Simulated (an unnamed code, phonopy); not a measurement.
# Grüneisen parameters and expansion of CsPt (hypothetical, P-6m2), part 4 of 4

Wanted: mode Grüneisen parameters of CsPt (hypothetical) and a free-energy fit over volumes. The crystal structure is hypothetical: it was made by swapping elements on a known structure type.

unnamed code; DFT PBE, scalar-relativistic, plane waves, PAW.

So far. Step 10 (Phonons, V/V0 0.985): The lowest solved frequency is -79.2 cm⁻¹, so the cell is unstable here and gives no valid free energy. The highest zone-centre mode (no LO–TO term) moved by +2.7 % for a volume change of -1.5 %. Step 12 (Lattice dynamics at this volume, V/V0 1.03): The lowest solved frequency is -78.7 cm⁻¹, so the cell is unstable here and gives no valid free energy. The highest zone-centre mode (no LO–TO term) moved by -4.9 % for a volume change of +3.0 %.

### Step 14. Lattice dynamics at this volume, V/V0 0.97

Phonons at this volume give one point of F(V, T); meshes stay fixed along the series.

Input file input.yaml:

```yaml
crystal:
  lattice:
    - [3.3922890352, 0.0, 0.0]
    - [-1.6961445176, 2.9378084814, 0.0]
    - [0.0, 0.0, 5.5527505445]
  atoms:
    - { symbol: Cs, position: [0.0, 0.0, 0.5] }
    - { symbol: Pt, position: [0.6666666667, 0.3333333333, 0.0] }
kpoints:
  mp_grid: { grid: [15, 15, 8] }
hamiltonian:
  xc: pbe
scf:
  occupations: { method: methfessel_paxton, width: 0.15 }
output:
  eigenvalues: true
phonons:
  method: dfpt
  qmesh: [3, 3, 2]
  temperatures: { t_max: 1000, t_step: 50 }
  qpath:
    path:
      - [[0.0, 0.0, 0.0], [0.5, 0.0, 0.0], [0.33333333, 0.33333333, 0.0], [0.0, 0.0, 0.0], [0.0, 0.0, 0.5], [0.5, 0.0, 0.5], [0.33333333, 0.33333333, 0.5], [0.0, 0.0, 0.5]]
      - [[0.5, 0.0, 0.5], [0.5, 0.0, 0.0]]
      - [[0.33333333, 0.33333333, 0.5], [0.33333333, 0.33333333, 0.0]]
    npoints: 10
```

The run is started by

```
$ dft run input.yaml --threads 4 --pin off --max-ram 8192MiB --backend cpu --events-out ev --progress --plain --runs-dir out
```

Numbers of over 12 decimals in the logs are rounded to 6 here.

Log:

```text
[...]
Crystal: 2 atoms, lattice volume = 55.338 Å³
Basis set: ecut = 420 eV, 1099 PW (Γ), exchange–correlation on 48×48×80 points (8 copies of the dense FFT grid, shifted against one another)
Bands: 18, of which v1, the nominal top of the filled ones, is band 14 counted from 1 (13 counted from 0)
Symmetry: 12 space group operations
k-points: 135 of 1800 (time reversal used)
[...]
k-point 134: bands = [... 10 lower, 10.1525, 10.2938, 10.5302, 12.9432, 14.0096, 17.0256, 17.5533, 17.7915]
[...]
ASR residual: 6.782e-5 → 0.000e0 eV/Å²; symmetrization residual: 5.264e-5 eV/Å²
  ASR residual per site (eV/Å²): 1.77e-5 6.78e-5
  Γ frequencies (cm⁻¹): 0.00 0.00 0.00 29.31 29.31 96.31
--- Phonons (arbitrary-q DFPT): 6 irreducible q on the 3×3×2 mesh ---
[...]
interpolated dispersion: 93 rows × 6 modes
[...]
[key lines of the parts left out:]
SCF converged after 10 iterations
Free energy (F): -18192.410331 eV
Fermi energy:    11.800273 eV
```

It took 3.3 min on 4 threads of Arm Neoverse V2, shared host; peak memory 1.6 GiB; 13 min of CPU time.

No LO-TO term. The phonon branches at the labelled points (cm⁻¹):

```tsv
point	branch 1	branch 2	branch 3	branch 4	branch 5	branch 6
Γ	0	0	0	29	29	96
halfway	-52	-28	20	62	89	114
M	-77	-45	16	83	84	160
halfway	-76	-55	14	83	103	153
K	-71	-68	10	83	133	136
halfway	-57	-35	21	76	87	123
Γ	0	0	0	29	29	96
halfway	12	12	28	28	49	95
A	19	19	24	24	78	86
halfway	-56	-25	61	70	78	114
L	-84	-43	47	79	82	159
halfway	-82	-56	46	79	104	153
H	-79	-69	44	80	133	136
halfway	-62	-36	65	71	82	122
A	19	19	24	24	78	86
jump to L	-84	-43	47	79	82	159
halfway	-81	-44	36	82	83	160
M	-77	-45	16	83	84	160
jump to H	-79	-69	44	80	133	136
halfway	-75	-70	34	81	133	136
K	-71	-68	10	83	133	136
```

The phonon branches as a text plot (rows in cm⁻¹):

```
    155 |      *****                     *****           ****
    145 |     *     * ***               *     * ***
    134 |    *       *   *             *       *   *         ****
    124 |           * *   *                   * *
    114 |          *   *              *      *   *
    104 |               *                         * *
     94 |****     *        *******          *      *
     84 |    ***************      ****   *** ****    ************
     74 |  * **           *       ********  *    ********
     63 |                   *    *    **            * *
     53 | * *              *        *   **        ** *
     43 |  *                **  *    *    ********       *   *
     33 |**                  ****  **                 **  *   **
     23 |   ****         **    * ***                    *  *
     13 | **    *********  **   ** **                 **    *   *
      3 |*                   ***
     -7 |**                 **       *
    -18 | ***              *        *                **
    -28 |  *                *         **            *
    -38 |   ****          **         *  **           *
    -48 |       ***     **                ***      **    ****
    -58 |    *     *   *  *           *      *   **
    -68 |     **    ******             *      ***  *         ****
    -78 |       ****                    ***********      ******
         Γ      M    K        Γ   A       L    H       A|L M|H  K
```

The lowest solved frequency is -79.2 cm⁻¹, so the cell is unstable here and gives no valid free energy. The highest zone-centre mode (no LO–TO term) moved by +5.5 % for a volume change of -3.0 %.

### Step 15. A cell at another volume, V/V0 1.05

The volume is fixed at the new value while shape and atoms relax, so that only the volume differs between members of the series.

The cell differs from the one that the last finished run ended in (a 3.392 → 3.492 Å, b 3.392 → 3.492 Å, c 5.553 → 5.671 Å).

input.yaml, the sections that differ from step 14:

```yaml
crystal:
  lattice:
    - [3.4923990959, 0.0, 0.0]
    - [-1.7461995479, 3.0245063372, 0.0]
    - [0.0, 0.0, 5.6710528048]
  atoms:
    - { symbol: Cs, position: [0.0, 0.0, 0.5] }
    - { symbol: Pt, position: [0.6666666667, 0.3333333333, 0.0] }
output:
  forces: true
  stress: true
  eigenvalues: true
relax:
  adjacent_minimum: "off"
  f_tol: 0.001
  max_steps: 60
  cell: { stress_tol: 0.01, fix: [volume] }
# kpoints, hamiltonian, scf: as in step 14
# phonons: removed
```

Log:

```text
[...]
Crystal: 2 atoms, lattice volume = 59.902 Å³
Basis set: ecut = 420 eV, 1141 PW (Γ), exchange–correlation on 48×48×80 points (8 copies of the dense FFT grid, shifted against one another)
Bands: 18, of which v1, the nominal top of the filled ones, is band 14 counted from 1 (13 counted from 0)
Symmetry: 12 space group operations
[...]
k-point 134: bands = [... 10 lower, 9.1634, 9.2657, 9.4705, 11.5359, 12.8275, 15.3568, 16.0243, 16.1393]
--- Relaxed structure (3 steps of the walk, 3 accepted, 1 SCFs on fresh bases) ---
[...]
cell:  # Å, volume = 59.9021 Å³
    - [3.510118, -2.9014035849349823e-11, 0.0]
    - [-1.755059, 3.039851, 0.0]
    - [0.0, 0.0, 5.613943]
  atoms:
    - { symbol: Cs, position: [-2.775557561562892e-17, 0, 0.5] }
    - { symbol: Pt, position: [0.666667, 0.333333, 0.0] }
[key lines of the parts left out:]
SCF converged after 8 iterations
Free energy (F): -18192.403790 eV
Fermi energy:    10.542903 eV
P = ⅓ Tr σ = -1.2391 GPa (-12.391 kbar)
```

Wall time 12 s (4 threads); peak memory 0.51 GiB.

### Step 16. Phonons, V/V0 1.05

Phonons at this volume give one point of F(V, T); meshes stay fixed along the series.

Input file input.yaml:

```yaml
crystal:
  lattice:
    - [3.5101180052, 0.0, 0.0]
    - [-1.7550590026, 3.0398513628, 0.0]
    - [0.0, 0.0, 5.613942902]
  atoms:
    - { symbol: Cs, position: [0.0, 0.0, 0.5] }
    - { symbol: Pt, position: [0.6666666667, 0.3333333333, 0.0] }
kpoints:
  mp_grid: { grid: [15, 15, 8] }
hamiltonian:
  xc: pbe
scf:
  occupations: { method: methfessel_paxton, width: 0.15 }
output:
  eigenvalues: true
phonons:
  method: dfpt
  qmesh: [3, 3, 2]
  temperatures: { t_max: 1000, t_step: 50 }
  qpath:
    path:
      - [[0.0, 0.0, 0.0], [0.5, 0.0, 0.0], [0.33333333, 0.33333333, 0.0], [0.0, 0.0, 0.0], [0.0, 0.0, 0.5], [0.5, 0.0, 0.5], [0.33333333, 0.33333333, 0.5], [0.0, 0.0, 0.5]]
      - [[0.5, 0.0, 0.5], [0.5, 0.0, 0.0]]
      - [[0.33333333, 0.33333333, 0.5], [0.33333333, 0.33333333, 0.0]]
    npoints: 10
```

Log:

```text
[...]
Crystal: 2 atoms, lattice volume = 59.902 Å³
Basis set: ecut = 420 eV, 1165 PW (Γ), exchange–correlation on 48×48×80 points (8 copies of the dense FFT grid, shifted against one another)
Bands: 18, of which v1, the nominal top of the filled ones, is band 14 counted from 1 (13 counted from 0)
Symmetry: 12 space group operations
k-points: 135 of 1800 (time reversal used)
[...]
k-point 134: bands = [... 10 lower, 9.1634, 9.2657, 9.4705, 11.5359, 12.8275, 15.3568, 16.0243, 16.1393]
[...]
ASR residual: 1.110e-4 → 0.000e0 eV/Å²; symmetrization residual: 5.778e-5 eV/Å²
  ASR residual per site (eV/Å²): 7.82e-5 1.11e-4
  Γ frequencies (cm⁻¹): 0.00 0.00 0.00 29.91 29.91 84.14
--- Phonons (arbitrary-q DFPT): 6 irreducible q on the 3×3×2 mesh ---
[...]
interpolated dispersion: 93 rows × 6 modes
[...]
[key lines of the parts left out:]
SCF converged after 11 iterations
Free energy (F): -18192.403790 eV
Fermi energy:    10.542902 eV
```

It took 3.6 min on 4 threads; peak memory 1.7 GiB; 14 min of CPU time.

No LO-TO term. Phonon branches along the path, in cm⁻¹:

```tsv
point	branch 1	branch 2	branch 3	branch 4	branch 5	branch 6
Γ	0	0	0	30	30	84
halfway	-54	-30	20	54	79	98
M	-80	-47	18	71	75	136
halfway	-79	-57	16	75	88	130
K	-73	-70	14	74	112	115
halfway	-60	-37	20	65	78	105
Γ	0	0	0	30	30	84
halfway	12	12	28	28	44	84
A	19	19	24	24	72	75
halfway	-58	-27	53	61	70	98
L	-85	-45	40	70	72	135
halfway	-83	-58	40	70	89	130
H	-78	-72	37	71	113	116
halfway	-63	-37	57	61	73	104
A	19	19	24	24	72	75
jump to L	-85	-45	40	70	72	135
halfway	-82	-46	31	70	74	135
M	-80	-47	18	71	75	136
jump to H	-78	-72	37	71	113	116
halfway	-75	-72	29	73	112	115
K	-73	-70	14	74	112	115
```

The phonon branches as a text plot (rows in cm⁻¹):

```
    131 |      *****                     *****           ****
    122 |     *     * ***               *     * ***
    113 |    *       *   *             *       *             ****
    103 |           * *                       * *  *
     94 |          *   *  *           *      *   *  *
     85 |****     *     *  *******          *     *
     76 |   ****************      ****    **   *   * ************
     67 |  *  ***                 *  ********** *** **   ****
     58 |    *            * *    *    **           *
     48 | * *              *        * * **        * * *
     39 |***                **  *    *    ********   *   *   *
     30 |*                   ***** **                 **  *   **
     21 |   *******    ****    *  **                   **  **
     12 | **       ****    **   ** **                 **        *
      3 |*                   ***
     -7 |**                 **       *
    -16 | **               *        *                *
    -25 |   *             * *         *             * *
    -34 |  * *             *         * **          *
    -43 |   * ****       *               ***         *   ****
    -52 |         *     * *                 *     * *
    -62 |    *     *   *              *      *   * *
    -71 |     *     ******             **     ***            ****
    -80 |      ******                    **********      ******
         Γ      M    K        Γ   A       L    H       A|L M|H  K
```

The lowest solved frequency is -78.3 cm⁻¹, so the cell is unstable here and gives no valid free energy. The highest zone-centre mode (no LO–TO term) moved by -7.9 % for a volume change of +5.0 %.

### Step 17. How the modes move with volume

This step: DFT PBE, scalar-relativistic, plane waves, PAW (phonopy 4.10.0).

Volume series, by row:

```tsv
V/V0	V (Å³/atom)	pressure (GPa)	E - E0 (meV/atom)	gap (eV)	zero-point energy (meV/atom)	lowest on the path (cm⁻¹)	highest at Gamma without the LO-TO term (cm⁻¹)
0.97	27.67	1.02	2.603	0	-	-83.48	96.31
0.985	28.1	0.48	0.621	0	-	-83.89	93.74
1	28.52	0	0	0	-	-84.2	91.31
1.015	28.95	-0.426	0.587	0	-	-84.42	89.01
1.03	29.38	-0.804	2.248	0	-	-84.54	86.85
1.05	29.95	-1.239	5.916	0	-	-84.56	84.14
```

Optical frequency at Gamma without the LO-TO term against V/V0:

```tsv
V/V0	mode 4 (cm⁻¹)	mode 6 (cm⁻¹)
0.9700	29.3	96.3
0.9850	29.4	93.7
1.0000	29.5	91.3
1.0150	29.6	89.0
1.0300	29.8	86.8
1.0500	29.9	84.1
```

### Step 18. What came out

| Quantity | Value |
| --- | --- |
| lowest frequency over the volumes | -84.6 cm⁻¹ |

In words: Imaginary modes appear at V/V0 = 0.97, 0.985, 1, 1.015, 1.03 and 1.05, so too few stable volumes remain for a free-energy fit. Mode Grüneisen parameters diverge near a vanishing branch and are not given. The softest solved mode at V/V0 = 0.97 is 79i cm⁻¹ at q = (0.333, 0.333, -0.5), and 4 of 6 solved wavevectors carry a mode beyond 8i cm⁻¹. The q-mesh is coarse, so only a few wavevectors were solved. In a metal soft modes also hang on the k-mesh and the smearing, which were not converged here. The program warned that a few bands missed the eigensolver's threshold in at least one of the runs.

[Logs are printed without paths, hosts, clocks, repeated set-up lines and the standing remarks that a program may print on its own settings, such as how far it seeks lower states.]

[Hosts, paths, dates, database ids (printed as entryN), source tags and the programs' standing remarks are cut or masked in the printed files.]

[A step with changed settings may run another functional than the one named; its input shows which.]


